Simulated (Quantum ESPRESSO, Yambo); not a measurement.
# Quasiparticle gap of SnS2 (1T monolayer) in Yambo, part 2 of 2

How does a plane-wave GW calculation on SnS2 (1T monolayer) run from the first input to the gap?

Quantum ESPRESSO 7.5 and Yambo 5.3.0; PBE and many-body steps on it, plane waves. Known limits of the many-body steps: not at the basis limit; no spin-orbit coupling.

So far. Step 2 (Ground state): The gap is indirect, with the least direct gap 0.22 eV higher. Step 3 (Empty states on the mesh, 6×6×1 mesh, 100 bands): On this mesh the gap is 1.563 eV.

### 5. Screening and self-energy, 6×6×1 mesh, 100 bands, screening to 108.8 eV

Now the one-shot GW correction: screening in the RPA, then the self-energy of the levels asked for.

This step: G0W0 on PBE, plane waves, norm-conserving pseudopotentials.

gw1.in

```
HF_and_locXC
gw0
dyson
ppa
em1d
rim_cut
rim_w
RandQpts= 3000000
RandGvec= 100 RL
CUTGeo= "slab z"
RandGvecW= 9 RL
EXXRLvcs= 84 Ry
VXCRLvcs= 336 Ry
Chimod= "HARTREE"
% BndsRnXp
 1 | 100 |
%
NGsBlkXp= 8 Ry
% LongDrXp
 1 | 1 | 0 |
%
% GbndRnge
 1 | 100 |
%
DysSolver= "n"
ExtendOut
PPAPntXp= 27.21138 eV
% QPkrange
 2 | 2 | 16 | 19 |
 4 | 4 | 16 | 19 |
 1 | 1 | 16 | 19 |
%
```

Run with:

```bash
$ OMP_NUM_THREADS=2 mpirun -n 4 yambo -F gw1.in -J gw1 -C gw1 > gw1.log
```

The log of the run:

```text
 Yambo, version 5.3.0

 [02] CORE Variables Setup
 =========================

  [... cell, symmetries and grids as in the set-up ...]

  [02.05] Energies & Occupations
  ==============================

  [X] === General ===
  [X] Electronic Temperature                        :  0.000000  0.000000 [eV K]
  [X] Bosonic    Temperature                        :  0.000000  0.000000 [eV K]
  [X] Finite Temperature mode                       : no
  [X] El. density                                   :  0.19067E+24 [cm-3]
  [X] Fermi Level                                   : -1.472907 [eV]

  [X] === Gaps and Widths ===
  [X] Conduction Band Min                           :  1.563148 [eV]
  [X] Valence Band Max                              :  0.000000 [eV]
  [X] Filled Bands                                  :  17
  [X] Empty Bands                                   :   18  100
  [X] Direct Gap                                    :  1.797267 [eV]
  [X] Direct Gap localized at k                     :   4
  [X] Indirect Gap                                  :  1.563148 [eV]
  [X] Indirect Gap between kpts                     :   2   4
  [X] Last valence band width                       :  0.560806 [eV]
  [X] 1st conduction band width                     :  1.274001 [eV]

 [03] Transferred momenta grid and indexing
 ==========================================

 IBZ Q-points                                      :   7
 BZ  Q-points                                      :   36

 K/Q-points units:
 rlu = crystal or reduced units; cc = cartesian coordinates; iku = interal k-units

 Q [1]          [rlu]:  0.000000  0.000000  0.000000
 Q [2]          [rlu]: -0.25544E-17  0.16667       0.0000
 Q [3]          [rlu]: -0.51087E-17  0.33333       0.0000
 Q [4]          [rlu]:  0.76631E-17 -0.50000       0.0000
 Q [5]          [rlu]:  0.166667  0.166667  0.000000
 Q [6]          [rlu]:  0.166667  0.333333  0.000000
 Q [7]          [rlu]:  0.333333  0.333333  0.000000

 [04] Coloumb potential Random Integration (RIM)
 ===============================================

 Performing RIM of v_slab

  [04.01] RIM initialization
  ==========================

  * Diagonal components only detected *

  8 x (sBL volume)        :  0.045808 [a.u.]
  sBZ random points       :  3000000
  Points outside the sBZ  :  24000829
  RL volume               :  0.206136 [a.u.]
  Integrated volume       :  0.206128 [a.u.]

  [04.02] RIM integrals
  =====================

  Gamma point sphere radius             :  0.040553 [a.u.]
  Points outside the sphere             :  2398884
  [Int_sBZ(q=0) 1/q^2]*(Vol_sBZ)^(-1/3) =:  7.515217
                                 should be <:  7.795600

  Summary of Coulomb integrals for non-metallic bands |Q|[au] RIM/Bare

  Q [1] 0.100000E-4 0.964033 * Q [2] 0.172709 1.009679
  Q [5] 0.299141 1.028084 * Q [3] 0.345418 1.025441
  Q [6] 0.456945 1.018153 * Q [4] 0.518127 1.014935
  Q [7] 0.598282 1.011400
  Non-periodic chartesian directions : none
  Optical renormalization            :  28.34589 [au]
  Polarizability dimension           : length

 [05] Coloumb potential CutOffslab
 =================================

 Cut directionsZ
 Slab Cutoff:Z
 Symmetry test passed : yes

 [06] Dipoles
 ============

  [06.01] Setup: observables and procedures
  =========================================

  [WARNING] [x,Vnl] slows the Dipoles computation. To neglect it rename the ns.kb_pp file

 [07] Dynamic Dielectric Matrix (PPA)
 ====================================

 [WR./gw1//ndb.pp]---------------------------------------------------------------
  Brillouin Zone Q/K grids (IBZ/BZ)                :    7   36    7   36
  RL vectors                                       :  18639 [WF]
  Coulomb cutoff potential                         : slab z
  Electronic Temperature                           :  0.000000 [K]
  Bosonic    Temperature                           :  0.000000 [K]
  PPA    diel. fun.  energies                      : Perdew, Burke & Ernzerhof(X)+Perdew, Burke & Ernzerhof(C)
  wavefunctions                                    : Perdew, Burke & Ernzerhof(X)+Perdew, Burke & Ernzerhof(C)
  Global Gauge                                     : length
  X matrix size                                    :   475
  X band range                                     :    1  100
  X e/h energy range                               : -1.000000 -1.000000 [eV]
  X Time ordering                                  : R
  X Hxc Kernel                                     : HARTREE
  X Drude frequency                                :  0.000000  0.000000
  X poles                                          :  100.0000 [o/o]
  RL vectors in the sum                            :  18639
  [r,Vnl] included                                 : yes
  Field direction                                  :  0.707107E-5  0.707107E-5   0.00000
  BZ energy Double Grid                            : no
  BZ energy DbGd points                            : 0
  BZ Q point size factor                           : -1.000000
  X Optical Averaged directions                    : none

 [08] Local Exchange-Correlation + Non-Local Fock
 ================================================

 [VXC] Plane waves :  125187
 [EXS] Plane waves :  15665

 QP @ state[ 1 ] K range:  1  2
 QP @ state[ 1 ] b range:  16  19
 QP @ state[ 2 ] K range:   4   4
 QP @ state[ 2 ] b range:  16  19

 [xc] Functional : Perdew, Burke & Ernzerhof(X)+Perdew, Burke & Ernzerhof(C)
 [xc] LIBXC used to calculate xc functional
  PP Number of Atomic Species                      :  2
  NLCC RL compoments                               :  125187
  PP Number of Atomic Species                      :  2
  NLCC RL compoments                               :  125187

 [xc] E_xc :  -22.34428 [Ha]
      E_xc :  -44.68856 [Ry]

  Local XC kind (lXC) : Perdew, Burke & Ernzerhof(X)+Perdew, Burke & Ernzerhof(C)
  Non-Local XC kind (nlXC) : Hartree-Fock

  Corrections @ K [1] :  [eV]
 <16|nlXC|16> = -16.03659  0.50927E-17 <16|lXC|16> = -13.56242  0.23602E-15
 <17|nlXC|17> = -16.03659 -0.11821E-16 <17|lXC|17> = -13.56242  0.59005E-16
 <18|nlXC|18> = -9.232402  0.10602E-17 <18|lXC|18> = -12.72255 -0.94408E-16
 <19|nlXC|19> = -6.687058  0.22423E-17 <19|lXC|19> = -10.93137 -0.94408E-16

  Corrections @ K [2] :  [eV]
 <16|nlXC|16> = -15.66432 -0.54160E-17 <16|lXC|16> = -12.40260 -0.37763E-15
 <17|nlXC|17> = -15.99623 -0.56588E-17 <17|lXC|17> = -13.50484  0.23602E-16
 <18|nlXC|18> = -9.729497 -0.47744E-18 <18|lXC|18> = -13.51639 -0.18882E-15
 <19|nlXC|19> = -6.545600 -0.12404E-17 <19|lXC|19> = -10.89920 -0.47204E-16

  Corrections @ K [4] :  [eV]
 <16|nlXC|16> = -15.91791 -0.30249E-17 <16|lXC|16> = -12.81513  0.14161E-15
 <17|nlXC|17> = -15.98393 -0.16357E-17 <17|lXC|17> = -13.33579 -0.47204E-16
 <18|nlXC|18> = -9.005317  0.45654E-18 <18|lXC|18> = -12.41370 -0.20062E-15
 <19|nlXC|19> = -6.372514 -0.42278E-18 <19|lXC|19> = -10.74007 -0.18729E-28

 [09] Dyson equation: Newton solver
 ==================================

  [09.01] RIM-W interpolation
  ===========================

  [WARNING] RIM-W works only for 2D semiconductors with slab cutoff
  Found compatible q grid: 2D
  q_min[ 1 ]:  0.16667      0.18334E-11   0.0000     [rlu]
   0.166667  0.083333  0.000000 [iku]
  q_min[ 2 ]:  0.25544E-17  0.16667       0.0000     [rlu]
   0.10389E-10  0.16667       0.0000     [iku]
  G-vectors :   9
  G-vectors loaded:   63
  Number of interpolated frequencies:  2

  Evaluating coefficients q = 0
  Evaluating coefficients q = 0

  [09.02] RIM-W integrals
  =======================

  8 x (sBL volume)        :  0.045808 [a.u.]
  sBZ random points       :  3000000
  Points outside the sBZ  :  24000829
  RL volume               :  0.206136 [a.u.]
  Integrated volume       :  0.206128 [a.u.]

  [09.03] RIM integrals
  =====================

  Comparison between head Wc = W - v averages: < Wc > [au] RIM-W/RIM

   < -Wc [Q = 1] > 0.287022E-1 0.269432E-4 * < -Wc [Q = 2] > 0.005036 0.004860
   < -Wc [Q = 3] > 0.957740E-3 0.940105E-3 * < -Wc [Q = 4] > 0.330983E-3 0.327331E-3
   < -Wc [Q = 5] > 0.001386 0.001358 * < -Wc [Q = 6] > 0.469621E-3 0.464894E-3
   < -Wc [Q = 7] > 0.228788E-3 0.227623E-3

  Comparison between head Wc = W - v averages: < Wc > [au] RIM-W/RIM

   < -Wc [G = 1,G`=0] > 0.287022E-1 0.269432E-4 * < -Wc [G = 2,G`=0] >-0.001883 0.000000
   < -Wc [G = 3,G`=0] >-0.001883 0.000000 * < -Wc [G = 4,G`=0] > 0.746123E-5  0.00000
   < -Wc [G = 5,G`=0] > 0.747895E-5  0.00000 * < -Wc [G = 6,G`=0] > 0.135948E-3  0.00000
   < -Wc [G = 7,G`=0] > 0.135928E-3  0.00000 * < -Wc [G = 8,G`=0] >-0.291924E-4  0.00000
   < -Wc [G = 9,G`=0] >-0.291909E-4  0.00000

 [10] G0W0 (W PPA)
 =================

 [  GW  ] Bands range     :    1  100
 [GW/PPA] G damping       :  0.100000 [eV]

 QP @ state[ 1 ] K range:  1  2
 QP @ state[ 1 ] b range:  16  19
 QP @ state[ 2 ] K range:   4   4
 QP @ state[ 2 ] b range:  16  19

  Sc/G bands                                       :    1  100
  Sc/G damping                                     :  0.100000 ev
  Sc bands terminator                              : no
  Sx RL components                                 :  15665

  QP @ state[ 1 ] K range                          :  1  2
  QP @ state[ 1 ] b range                          :  16  19
  QP @ state[ 2 ] K range                          :   4   4
  QP @ state[ 2 ] b range                          :  16  19
  GF energies kind                                 : Perdew, Burke & Ernzerhof(X)+Perdew, Burke & Ernzerhof(C)
  GF WF`s kind                                     : Perdew, Burke & Ernzerhof(X)+Perdew, Burke & Ernzerhof(C)
  Xs energies kind                                 : Perdew, Burke & Ernzerhof(X)+Perdew, Burke & Ernzerhof(C)
  Xs WF`s kind                                     : Perdew, Burke & Ernzerhof(X)+Perdew, Burke & Ernzerhof(C)

 [14] Game Over & Game summary
```

Numbers from this step:

```
G0W0 gap on the points computed              : 3.117 eV
starting gap on the mesh                     : 1.563 eV
k of the valence top                         : 0, 0.1667, 0
k of the conduction bottom                   : 0, -0.5, 0
least direct G0W0 gap on the computed points : 3.400 eV
Z at the valence top                         : 0.7561
Z at the conduction bottom                   : 0.7826
```

The gap on the mesh goes from 1.56 eV to 3.12 eV, a correction of +1.55 eV. The start differs from the 1.63 eV found before because the two sample other k points.

Limits: finite bands, cutoff and mesh; no spin-orbit coupling. v1 is the top filled band, c1 the lowest empty one. The levels before and after the correction (eV, zero at the valence-band top of each column):

```
           conduction bottom  valence top
Kohn-Sham               1.56         0.00
     G0W0               3.12         0.00
```

```
                    level  energy (eV)
Kohn-Sham  (0 0.167 0) v2       -0.613
Kohn-Sham  (0 0.167 0) v1        0.000
Kohn-Sham  (0 0.167 0) c1        2.837
Kohn-Sham  (0 0.167 0) c2        4.634
Kohn-Sham   (0 -0.5 0) v2       -0.429
Kohn-Sham   (0 -0.5 0) v1       -0.234
Kohn-Sham   (0 -0.5 0) c1        1.563
Kohn-Sham   (0 -0.5 0) c2        4.796
     G0W0  (0 0.167 0) v2       -0.844
     G0W0  (0 0.167 0) v1        0.000
     G0W0  (0 0.167 0) c1        4.515
     G0W0  (0 0.167 0) c2        6.137
     G0W0   (0 -0.5 0) v2       -0.613
     G0W0   (0 -0.5 0) v1       -0.283
     G0W0   (0 -0.5 0) c1        3.117
     G0W0   (0 -0.5 0) c2        6.277
```

### 6. Where the time went

Times are wall times on the hardware named with each run, good to a factor of about two.

```
                     step     time  memory (GiB)
             ground state     21 s           1.1
 empty states on the mesh     24 s           1.0
```

### 7. What came out

```yaml
pbe_gap: 1.63 eV, indirect
g0w0_gap_on_the_mesh: 3.12 eV
gw_settings: 6×6×1 mesh, 100 bands, screening to 108.8 eV, Godby-Needs plasmon pole
known_limits: not at the basis limit; no spin-orbit coupling
```

What this shows: G0W0 moves the gap on the mesh from 1.56 eV to 3.12 eV (+1.55 eV), with Z of 0.76 and 0.78 at the edges. Only 3 of the mesh's irreducible points were corrected, so a valley elsewhere could overtake. The dearest step here is «screening and self-energy». Bands and cutoff are finite, so the gap is not at the basis limit. The miss can reach some tenths of an eV and take either sign; the mesh is an error of its own. In the G0W0 run levels were corrected at 3 k points alone, so a gap called «on the mesh» is the least over those, and an edge elsewhere would be missed. The many-body steps are scalar-relativistic: spin-orbit coupling is not in them.

[Paths, hosts, dates, memory and timing lines, banners, echoed tables and standing remarks are left out of the program output.]

[Logs are printed without paths, hosts, clocks, repeated set-up lines and the standing remarks that a program may print on its own settings, such as how far it seeks lower states.]

[Runs of the session that timed out or met a known fault of the program may be left out.]

[Hosts, paths, dates, database ids (printed as entryN), source tags and the programs' standing remarks are cut or masked in the printed files.]
